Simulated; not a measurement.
In doubt: masses and optical values from hybrid runs of this build are listed as unsure (in some of the runs), which bears on the screening that GW takes from such a start.

Two G0W0 runs on LaBi (honeycomb monolayer).

The cell holds 2 atoms: 1 La and 1 Bi. Its edges and angles: a = 5.405 Å, b = 5.405 Å, c = 23.200 Å, α = 90.0°, β = 90.0°, γ = 120.0°. Vacuum lies along c.

```xyz
2
Lattice="5.4053 0.0000 0.0000 -2.7026 4.6811 0.0000 0.0000 0.0000 23.2000" Properties=species:S:1:pos:R:3
La    0.0000    3.1207   11.5902
Bi    2.7026    1.5604   11.6098
```

The structure was relaxed with PBE. The runs that relaxed it are not among those shown. Spin-orbit coupling is left out unless a run names it. PAW set soft_2, made with PBE.

The first (start HSE06, 3×3×1 mesh, 362 empty bands, screening to 42 eV; 4 threads of Arm Neoverse V1, shared host) gave, on its mesh: starting gap 1.98 eV, G0W0 gap 2.72 eV, mean of 1 + 4πα/V (set by the cell height) 1.75, 5.6 min.

The second gave: starting gap 1.28 eV, G0W0 gap 2.82 eV, mean of 1 + 4πα/V (set by the cell height) 2.01, 65 s.

**Question.** What was changed in the input? Choose among start, files, mesh, bands and cutoff, frequency model or another key.

Changed: start from HSE06 to PBE and frequency model from contour deformation to plasmon pole. A jump of this size in the start, with ε∞ moving the other way, marks another functional. Other changes could give like numbers; this is the one that was made.

Limits: not at the basis limit; f levels unsure; coarse mesh for a sheet; no spin-orbit coupling.

[Paths, hosts, dates, memory and timing lines, banners, echoed tables and standing remarks are left out of the program output.]

[Logs are printed without paths, hosts, clocks, repeated set-up lines and the standing remarks that a program may print on its own settings, such as how far it seeks lower states.]

[Runs of the session that timed out or met a known fault of the program may be left out.]

[Cells called generated may have been cut or substituted from an entry of the Crystallography Open Database or the Materials Project.]

[Hosts, paths, dates, database ids (printed as entryN), source tags and the programs' standing remarks are cut or masked in the printed files.]
